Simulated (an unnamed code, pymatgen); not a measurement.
**What does CaCrSiH look like in a diffractometer?**

```
sample
1.0
    4.2354608500     0.0000000000     0.0000000000
   -2.1177304300     3.6680167000     0.0000000000
    0.0000000000     0.0000000000     3.9394842200
Cr Ca Si H
1 1 1 1
Direct
0.66666667 0.33333333 0.50000000
0.00000000 0.00000000 0.00000000
0.33333333 0.66666667 0.50000000
0.66666667 0.33333333 0.00000000
```

The structure is made up (other elements in a known structure type) and was relaxed with DFT (PBEsol) in that symmetry; it need not be stable.

Q: Which lines appear with neutrons of λ = 2.0775 Å between 0° and 80°, and how strong are they (lines of intensity 0.5 or more; isotropic B of 1.07 Å² (Cr), 0.97 Å² (Ca), 1.13 Å² (Si) and 1.69 Å² (H))?

| 2θ (°) | d (Å) | I | hkl |
| --- | --- | --- | --- |
| 30.577 | 3.9395 | 14.1 | 001 |
| 32.902 | 3.6680 | 16.3 | 100 |
| 45.528 | 2.6845 | 100.0 | 101 |
| 58.747 | 2.1177 | 21.4 | 110 |
| 63.654 | 1.9697 | 6.2 | 002 |
| 67.681 | 1.8653 | 18.6 | 111 |
| 68.997 | 1.8340 | 4.0 | 200 |
| 73.537 | 1.7354 | 7.2 | 102 |
| 77.328 | 1.6627 | 39.7 | 201 |

The strongest lines are 101 at 45.53°, 201 at 77.33° and 110 at 58.75°. Calculated with pymatgen: kinematic powder neutron diffraction, constant wavelength, bound coherent scattering lengths of natural elements, Lorentz factor 1/(sin² θ cos θ), nuclear scattering alone.

Intensity goes as |F|² × multiplicity × Lorentz factor, with F = Σ b exp(−B s²) × Σ exp 2πi(hx + ky + lz) over the elements, s = sin θ/λ (b in fm):

| hkl | s (Å⁻¹) | Cr: b·T × phase sum | Ca: b·T × phase sum | Si: b·T × phase sum | H: b·T × phase sum | abs F | m | L | I |
| --- | --- | --- | --- | --- | --- | --- | --- | --- | --- |
| 101 | 0.186 | 3.50 × (0.50+0.87i) | 4.54 × (1.00) | 3.99 × (0.50-0.87i) | -3.53 × (-0.50-0.87i) | 10.4 | 12 | 7.2 | 100.0 |
| 001 | 0.127 | 3.57 × (-1.00) | 4.63 × (1.00) | 4.07 × (-1.00) | -3.64 × (1.00) | 6.7 | 2 | 14.9 | 14.1 |
| 200 | 0.273 | 3.36 × (-0.50+0.87i) | 4.37 × (1.00) | 3.81 × (-0.50-0.87i) | -3.30 × (-0.50+0.87i) | 4.1 | 6 | 3.8 | 4.0 |

For 101, |F| is 67 % of what all atoms in phase would give; for 200 it is 27 %.

Measured cost of the runs behind these results (CaCrSiH), all on 4 threads of Arm Neoverse V1, shared host:

| program | run | level | atoms | k-mesh | cutoff | wall time |
| --- | --- | --- | --- | --- | --- | --- |
| pymatgen | neutron powder pattern | – | – | – | – | 1.8 s |
| unnamed code | cell relaxation | PBEsol, spin-polarised | 4 | 8×8×6 | 420 eV | 43 s |

[Logs are printed without paths, hosts, clocks, repeated set-up lines and the standing remarks that a program may print on its own settings, such as how far it seeks lower states.]

[A formula made up here can match a known compound.]
